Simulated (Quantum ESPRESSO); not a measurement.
# Pd(111), 5 layers against a metal electrode, stepped through the charge of the slab, part 2 of 4

Wanted: a table for Pd(111), 5 layers against a metal electrode against the charge of the slab, and what can be fitted to it.

Quantum ESPRESSO 7.5; plane-wave DFT, PBE, GBRV ultrasoft pseudopotentials.

So far. Step 2 (Variable-cell relaxation of the reference):  The last row is no step: it is a fresh SCF in the final cell with a new plane-wave basis, -1 meV from the row before.

## Step 3: Relaxation with pw.x of the reference

What the set-up leaves free in this member is relaxed.

System of this step: Pd(111), 5 layers. The cell holds 5 atoms: 5 Pd. Cell: a = 2.788 Å, b = 2.788 Å, c = 24.310 Å, α = 90.0°, β = 90.0°, γ = 60.0°. It derives from Pd. Vacuum lies along c.

Contents of ref.relax.in:

```
&control
  prefix = 'ref.relax'
  outdir = './out'
  pseudo_dir = './pseudo'
  nstep = 40
  forc_conv_thr = 0.001
  calculation = 'relax'
/
&system
  ibrav = 0
  nat = 5
  ntyp = 1
  ecutwfc = 40
  ecutrho = 200
  occupations = 'smearing'
  smearing = 'mv'
  degauss = 0.02
/
&electrons
  conv_thr = 1e-08
  mixing_beta = 0.4
  electron_maxstep = 120
  mixing_mode = 'local-TF'
/
&ions
/
ATOMIC_SPECIES
  Pd  106.4200  pd_pbe_v1.4.uspp.F.UPF
CELL_PARAMETERS angstrom
  2.78812090119085 0.00000000000000 0.00000000000000
  1.39406045059543 2.41458352925364 0.00000000000000
  0.00000000000000 0.00000000000000 24.31032871157629
ATOMIC_POSITIONS crystal
  Pd  0.666666666700 0.666666666700 0.312714076388
  Pd  0.000000000000 0.000000000000 0.406357038194
  Pd  0.333333333300 0.333333333300 0.500000000000 0 0 0
  Pd  0.666666666700 0.666666666700 0.593642961806
  Pd  0.000000000000 0.000000000000 0.687285923612
K_POINTS automatic
  12 12 1 0 0 0
```

Run with:

```console
$ OMP_NUM_THREADS=1 mpirun -n 4 pw.x -nk 4 -in ref.relax.in > ref.relax.out
```

The log of the run:

```text
[banner, memory and clock lines left out]
Program PWSCF v.7.5 starts

          URL

     Message from routine setup:
     using ibrav=0 with symmetry is DISCOURAGED, use correct ibrav instead

     G-vector sticks info

     bravais-lattice index     =            0
     lattice parameter (alat)  =       5.2688  a.u.
     unit-cell volume          =    1104.4378 (a.u.)^3
     number of atoms/cell      =            5
     number of atomic types    =            1
     number of electrons       =        80.00
     number of Kohn-Sham states=           48
     kinetic-energy cutoff     =      40.0000  Ry
     charge density cutoff     =     200.0000  Ry
     scf convergence threshold =      1.0E-08
     mixing beta               =       0.4000
     number of iterations used =            8  local-TF  mixing
     energy convergence thresh.=      1.0E-04
     force convergence thresh. =      1.0E-03
     Exchange-correlation=  SLA  PW   PBX  PBC
                           (   1   4   3   4   0   0   0)
     nstep                     =           40

     celldm(1)=   5.268785  celldm(2)=   0.000000  celldm(3)=   0.000000
     celldm(4)=   0.000000  celldm(5)=   0.000000  celldm(6)=   0.000000

     crystal axes: (cart. coord. in units of alat)
               a(1) = (   1.000000   0.000000   0.000000 )
               a(2) = (   0.500000   0.866025   0.000000 )
               a(3) = (   0.000000   0.000000   8.719252 )

     reciprocal axes: (cart. coord. in units 2 pi/alat)
               b(1) = (  1.000000 -0.577350  0.000000 )
               b(2) = (  0.000000  1.154701  0.000000 )
               b(3) = (  0.000000  0.000000  0.114689 )

     PseudoPot. # 1 for Pd read from file:
     ./pseudo/pd_pbe_v1.4.uspp.F.UPF
     Pseudo is Ultrasoft + core correction, Zval = 16.0
     Generated by new atomic code, or converted to UPF format
     Using radial grid of  887 points,  6 beta functions with:
                l(1) =   0
                l(2) =   0
                l(3) =   1
                l(4) =   1
                l(5) =   2
                l(6) =   2
     Q(r) pseudized with  8 coefficients,  rinner =    1.130   1.130   1.130
                                                       1.130   1.130

     atomic species   valence    mass     pseudopotential
     Pd               16.00   106.42000     Pd( 1.00)

     12 Sym. Ops., with inversion, found ( 6 have fractional translation)

   Cartesian axes

     site n.     atom                  positions (alat units)
         1        Pd     tau(   1) = (   1.0000000   0.5773503   2.7266328  )
         2        Pd     tau(   2) = (   0.0000000   0.0000000   3.5431294  )
         3        Pd     tau(   3) = (   0.5000000   0.2886751   4.3596260  )
         4        Pd     tau(   4) = (   1.0000000   0.5773503   5.1761226  )
         5        Pd     tau(   5) = (   0.0000000   0.0000000   5.9926192  )

     number of k points=    19  Marzari-Vanderbilt smearing, width (Ry)=  0.0200
                       cart. coord. in units 2pi/alat
        k(    1) = (   0.0000000   0.0000000   0.0000000), wk =   0.0138889
        k(    2) = (   0.0000000   0.0962250   0.0000000), wk =   0.0833333
        k(    3) = (   0.0000000   0.1924501   0.0000000), wk =   0.0833333
        k(    4) = (   0.0000000   0.2886751   0.0000000), wk =   0.0833333
        k(    5) = (   0.0000000   0.3849002   0.0000000), wk =   0.0833333
        k(    6) = (   0.0000000   0.4811252   0.0000000), wk =   0.0833333
        k(    7) = (   0.0000000  -0.5773503   0.0000000), wk =   0.0416667
        k(    8) = (   0.0833333   0.1443376   0.0000000), wk =   0.0833333
        k(    9) = (   0.0833333   0.2405626   0.0000000), wk =   0.1666667
        k(   10) = (   0.0833333   0.3367877   0.0000000), wk =   0.1666667
        k(   11) = (   0.0833333   0.4330127   0.0000000), wk =   0.1666667
        k(   12) = (   0.0833333  -0.6254628   0.0000000), wk =   0.1666667
        k(   13) = (   0.1666667   0.2886751   0.0000000), wk =   0.0833333
        k(   14) = (   0.1666667   0.3849002   0.0000000), wk =   0.1666667
        k(   15) = (   0.1666667  -0.6735753   0.0000000), wk =   0.1666667
        k(   16) = (   0.1666667  -0.5773503   0.0000000), wk =   0.0833333
        k(   17) = (   0.2500000  -0.7216878   0.0000000), wk =   0.0833333
        k(   18) = (   0.2500000  -0.6254628   0.0000000), wk =   0.1666667
        k(   19) = (   0.3333333  -0.5773503   0.0000000), wk =   0.0277778

     Dense  grid:    52713 G-vectors     FFT dimensions: (  24,  24, 216)

     Smooth grid:    37853 G-vectors     FFT dimensions: (  24,  24, 192)

     Initial potential from superposition of free atoms

     starting charge      77.5000, renormalised to      80.0000

     negative rho (up, down):  4.160E-01 0.000E+00
     Starting wfcs are   60 randomized atomic wfcs

     per-process dynamical memory:    55.6 Mb

     Self-consistent Calculation

     iteration #  1     ecut=    40.00 Ry     beta= 0.40
     Davidson diagonalization with overlap
     ethr =  1.00E-02,  avg # of iterations =  6.2

     negative rho (up, down):  4.159E-01 0.000E+00

     total energy              =    -993.17720822 Ry
     estimated scf accuracy    <      16.42258170 Ry

     iteration #  2     ecut=    40.00 Ry     beta= 0.40
     Davidson diagonalization with overlap
     ethr =  1.00E-02,  avg # of iterations =  1.3

     negative rho (up, down):  4.122E-01 0.000E+00

     total energy              =    -993.34528039 Ry
     estimated scf accuracy    <       1.54892283 Ry

     iteration #  3     ecut=    40.00 Ry     beta= 0.40
     Davidson diagonalization with overlap
     ethr =  1.94E-03,  avg # of iterations =  2.0

     negative rho (up, down):  4.145E-01 0.000E+00

     total energy              =    -993.40003860 Ry
     estimated scf accuracy    <       0.34526450 Ry

     iteration #  4     ecut=    40.00 Ry     beta= 0.40
     Davidson diagonalization with overlap
     ethr =  4.32E-04,  avg # of iterations =  4.8

     negative rho (up, down):  4.142E-01 0.000E+00

     total energy              =    -993.42550099 Ry
     estimated scf accuracy    <       0.06986829 Ry

     iteration #  5     ecut=    40.00 Ry     beta= 0.40
     Davidson diagonalization with overlap
     ethr =  8.73E-05,  avg # of iterations =  5.3

     negative rho (up, down):  4.154E-01 0.000E+00

     total energy              =    -993.42762647 Ry
     estimated scf accuracy    <       0.00514554 Ry

     iteration #  6     ecut=    40.00 Ry     beta= 0.40
     Davidson diagonalization with overlap
[...]
0.3762   0.9829   1.2821   1.3408   2.4358   2.4523   2.5754   2.8744
     2.9151   3.0916   3.1904   3.2024   3.2847   3.3312   3.4272   3.5193
     3.7012   3.7510   4.1145   4.1722   4.3242   4.4570   4.6099   4.7379
     5.1648   5.1890   5.4104   6.1083   7.6005   8.6626  10.9355  11.4768

          k = 0.0833 0.2406 0.0000 (  4732 PWs)   bands (ev):

   -44.3768 -44.2789 -44.2058 -44.1918 -44.1817 -44.1619 -44.1387 -44.1064
   -44.0998 -43.8915 -43.8913 -43.8163 -43.8163 -43.6512 -43.6511   0.2696
     0.9280   1.3841   1.6690   1.7669   2.0488   2.2967   2.3450   2.5231
     2.8687   2.9670   3.0989   3.1940   3.2779   3.4416   3.6979   3.7916
     3.9214   4.0215   4.0796   4.2766   4.4595   4.4714   4.7257   4.8562
     5.1068   5.3880   5.5353   6.8563   8.5931   9.9704  11.6250  12.2497

          k = 0.0833 0.3368 0.0000 (  4718 PWs)   bands (ev):

   -44.3627 -44.3318 -44.2509 -44.2463 -44.1942 -44.1854 -44.1560 -44.1254
   -44.1170 -43.9533 -43.9531 -43.8357 -43.8357 -43.6448 -43.6447   0.8553
     1.1669   1.3302   1.5205   1.6985   1.9400   2.0637   2.4156   2.6371
     2.7947   3.0583   3.1450   3.3412   3.5304   3.6268   3.7766   3.9988
     4.1392   4.2604   4.5287   4.6713   4.9103   5.0136   5.1271   5.2676
     5.3309   5.4447   6.1266   7.7623   9.7036  11.3947  12.6330  13.3909

          k = 0.0833 0.4330 0.0000 (  4713 PWs)   bands (ev):

   -44.3843 -44.3685 -44.3074 -44.2610 -44.2090 -44.1953 -44.1700 -44.1411
   -44.1323 -44.0050 -44.0047 -43.8524 -43.8524 -43.6394 -43.6393   0.9245
     0.9424   1.1482   1.3062   1.5386   1.6947   1.7856   2.3624   2.6975
     2.9527   3.0815   3.3311   3.3678   3.8002   3.9861   4.3104   4.4636
     4.5829   4.8320   4.8732   5.0084   5.2236   5.3149   5.4424   5.5929
     6.2144   6.5420   7.2779   8.8765  10.8380  12.7772  13.7162  14.0543

          k = 0.0833-0.6255 0.0000 (  4732 PWs)   bands (ev):

   -44.4155 -44.3841 -44.3398 -44.2503 -44.2264 -44.2007 -44.1775 -44.1501
   -44.1414 -44.0339 -44.0328 -43.8621 -43.8621 -43.6363 -43.6362   0.7582
     0.8565   0.9890   1.1827   1.4167   1.5774   1.6245   2.3052   2.5980
     2.8551   3.0576   3.3710   3.7075   3.8204   4.1981   4.6002   4.7927
     4.9992   5.0812   5.2613   5.3735   5.4377   5.4996   5.5746   5.7338
     7.5620   8.2442   8.7558   9.6577  10.5028  12.7196  12.8951  13.2835

          k = 0.1667 0.2887 0.0000 (  4731 PWs)   bands (ev):

   -44.3624 -44.3168 -44.2442 -44.2352 -44.1939 -44.1799 -44.1558 -44.1298
   -44.1213 -43.9384 -43.9382 -43.8401 -43.8401 -43.6456 -43.6455   0.9321
     1.2900   1.7099   1.7797   1.8039   1.9974   2.1431   2.2449   2.6083
     2.6405   2.8315   3.0065   3.0627   3.0933   3.4994   3.6365   3.7981
     3.9880   4.2820   4.4451   4.6475   4.9224   5.0372   5.0588   5.3550
     5.3556   5.3642   6.1525   7.6988   9.5817  11.2158  12.4736  13.2190

          k = 0.1667 0.3849 0.0000 (  4718 PWs)   bands (ev):

   -44.3585 -44.3577 -44.2827 -44.2691 -44.2053 -44.1924 -44.1766 -44.1545
   -44.1406 -43.9818 -43.9818 -43.8662 -43.8661 -43.6401 -43.6400   1.2311
     1.2768   1.5002   1.6944   1.7420   1.9475   2.1514   2.3936   2.5137
     2.7089   2.8117   3.1226   3.3453   3.4411   3.4776   3.6477   3.9606
     4.2078   4.2535   4.6100   4.7892   5.0534   5.3826   5.4318   5.5744
     6.3927   6.6148   7.3721   8.8878  10.7948  12.6082  13.6411  14.4932

          k = 0.1667-0.6736 0.0000 (  4683 PWs)   bands (ev):

   -44.3908 -44.3664 -44.3164 -44.2686 -44.2305 -44.1954 -44.1895 -44.1691
   -44.1565 -44.0122 -44.0118 -43.8861 -43.8859 -43.6361 -43.6361   1.0642
     1.1858   1.3245   1.5703   1.6968   1.8338   2.0137   2.2877   2.5104
     2.7802   3.0618   3.2444   3.3241   3.6128   3.8479   4.1116   4.2022
     4.3497   4.7146   4.7910   4.8606   5.1571   5.4640   5.5419   5.7144
     7.8124   8.2372   8.9980  10.2951  11.8283  13.1194  13.5227  13.9927

          k = 0.1667-0.5774 0.0000 (  4706 PWs)   bands (ev):

   -44.4029 -44.3718 -44.3287 -44.2620 -44.2441 -44.1987 -44.1922 -44.1722
   -44.1642 -44.0230 -44.0224 -43.8934 -43.8933 -43.6346 -43.6346   0.9768
     1.1578   1.2586   1.5072   1.6493   1.8204   1.9335   2.3035   2.3659
     2.8703   3.0868   3.2029   3.4178   3.7706   3.8093   4.3185   4.3948
     4.4898   4.8144   4.9981   5.2240   5.2271   5.3553   5.4824   5.6216
     9.1108   9.6651  10.1019  10.4974  10.7737  12.7771  13.0438  13.4773

          k = 0.2500-0.7217 0.0000 (  4699 PWs)   bands (ev):

   -44.3731 -44.3569 -44.2983 -44.2890 -44.2226 -44.2012 -44.1983 -44.1837
   -44.1589 -43.9974 -43.9971 -43.9021 -43.9019 -43.6360 -43.6360   1.3231
     1.3496   1.5814   1.8181   1.9514   2.0215   2.1652   2.4006   2.4763
     2.5657   2.9317   3.0302   3.3970   3.4907   3.5366   3.5995   3.9351
     4.1343   4.4018   4.5876   4.6566   5.1255   5.4817   5.5665   5.7060
     7.8757   8.2912   9.1185  10.4921  12.2374  13.9251  14.4727  14.5078

          k = 0.2500-0.6255 0.0000 (  4696 PWs)   bands (ev):

   -44.3770 -44.3539 -44.3127 -44.2918 -44.2473 -44.2214 -44.2032 -44.1847
   -44.1732 -44.0004 -44.0002 -43.9289 -43.9287 -43.6336 -43.6336   1.2720
     1.4732   1.6630   1.7747   1.9096   2.1025   2.1260   2.2489   2.5469
     2.6494   3.0010   3.0788   3.3542   3.4347   3.7352   3.7831   3.9115
     4.2215   4.4827   4.6064   4.9380   5.1898   5.3404   5.4346   5.5592
     9.6357  10.1781  10.9605  11.7738  12.3157  13.1473  13.7113  13.9217

          k = 0.3333-0.5774 0.0000 (  4683 PWs)   bands (ev):

   -44.3461 -44.3461 -44.3429 -44.2682 -44.2627 -44.2627 -44.1979 -44.1839
   -44.1839 -43.9745 -43.9744 -43.9663 -43.9663 -43.6327 -43.6327   1.5748
     1.5748   1.5941   1.9925   2.0002   2.0002   2.1795   2.4131   2.4131
     2.8466   3.0037   3.0037   3.4032   3.4421   3.4465   3.4465   4.1555
     4.1555   4.3453   4.4582   5.1181   5.1181   5.2695   5.3477   5.3477
    11.5922  11.5922  11.7469  12.1344  12.4769  12.4769  13.4447  13.4447

     the Fermi energy is     5.5416 ev

!    total energy              =    -993.42784304 Ry
     estimated scf accuracy    <          2.0E-11 Ry
     smearing contrib. (-TS)   =       0.00012815 Ry
     internal energy E=F+TS    =    -993.42797119 Ry

     The total energy is F=E-TS. E is the sum of the following terms:
     one-electron contribution =   -7665.49013239 Ry
     hartree contribution      =    3863.89760843 Ry
     xc contribution           =    -156.60854424 Ry
     ewald contribution        =    2964.77309701 Ry

     convergence has been achieved in  11 iterations

     negative rho (up, down):  4.147E-01 0.000E+00

     Forces acting on atoms (cartesian axes, Ry/au):

     atom    1 type  1   force =     0.00000000    0.00000000    0.00050812
     atom    2 type  1   force =    -0.00000000    0.00000000    0.00073811
     atom    3 type  1   force =     0.00000000    0.00000000    0.00000000
     atom    4 type  1   force =     0.00000000    0.00000000   -0.00073811
     atom    5 type  1   force =    -0.00000000    0.00000000   -0.00050812

     Total force =     0.001267     Total SCF correction =     0.000024
     Energy error            =      1.3E-05 Ry
     Gradient error          =      7.4E-04 Ry/Bohr

     bfgs converged in   4 scf cycles and   3 bfgs steps
     (criteria: energy <  1.0E-04 Ry, force <  1.0E-03 Ry/Bohr)

     End of BFGS Geometry Optimization

     Final energy             =    -993.4278430410 Ry

     File ./out/ref.relax.bfgs deleted, as requested
Begin final coordinates

ATOMIC_POSITIONS (crystal)
Pd               0.6666666667        0.6666666667        0.3126704500
Pd               0.0000000000       -0.0000000000        0.4066196247
Pd               0.3333333333        0.3333333333        0.5000000000    0   0   0
Pd               0.6666666667        0.6666666667        0.5933803753
Pd              -0.0000000000        0.0000000000        0.6873295500
End final coordinates

     XML data file, charge density, pseudopotentials, collected wavefunctions

                                        0.00s GPU  (     661 calls)
```

Run time: 72 s. Hardware: 4 MPI ranks of Intel Xeon Platinum 8488C (Sapphire Rapids), shared host; peak memory 0.46 GiB.

Step by step:

| step | energy less that of the first step (eV) | largest force (eV/Å) |
| --- | --- | --- |
| 1 | 0.0000 | 0.0827 |
| 2 | -0.0003 | 0.0654 |
| 3 | -0.0005 | 0.0461 |
| 4 | -0.0007 | 0.0190 |

 On the free atoms the largest force ends at 0.019 eV/Å.

This step gave:

```
free energy  : -13516.2744 eV
Fermi energy : 5.542 eV
```

[end of part 2 of 4]

[Logs are printed without paths, hosts, clocks, repeated set-up lines and the standing remarks that a program may print on its own settings, such as how far it seeks lower states.]

[Hosts, paths, dates, database ids (printed as entryN), source tags and the programs' standing remarks are cut or masked in the printed files.]

[Maps of the electrostatic potential energy from the unnamed code leave out the sawtooth potential of an applied field or a dipole correction, so their vacuum need not be flat; planar profiles and work functions include it.]
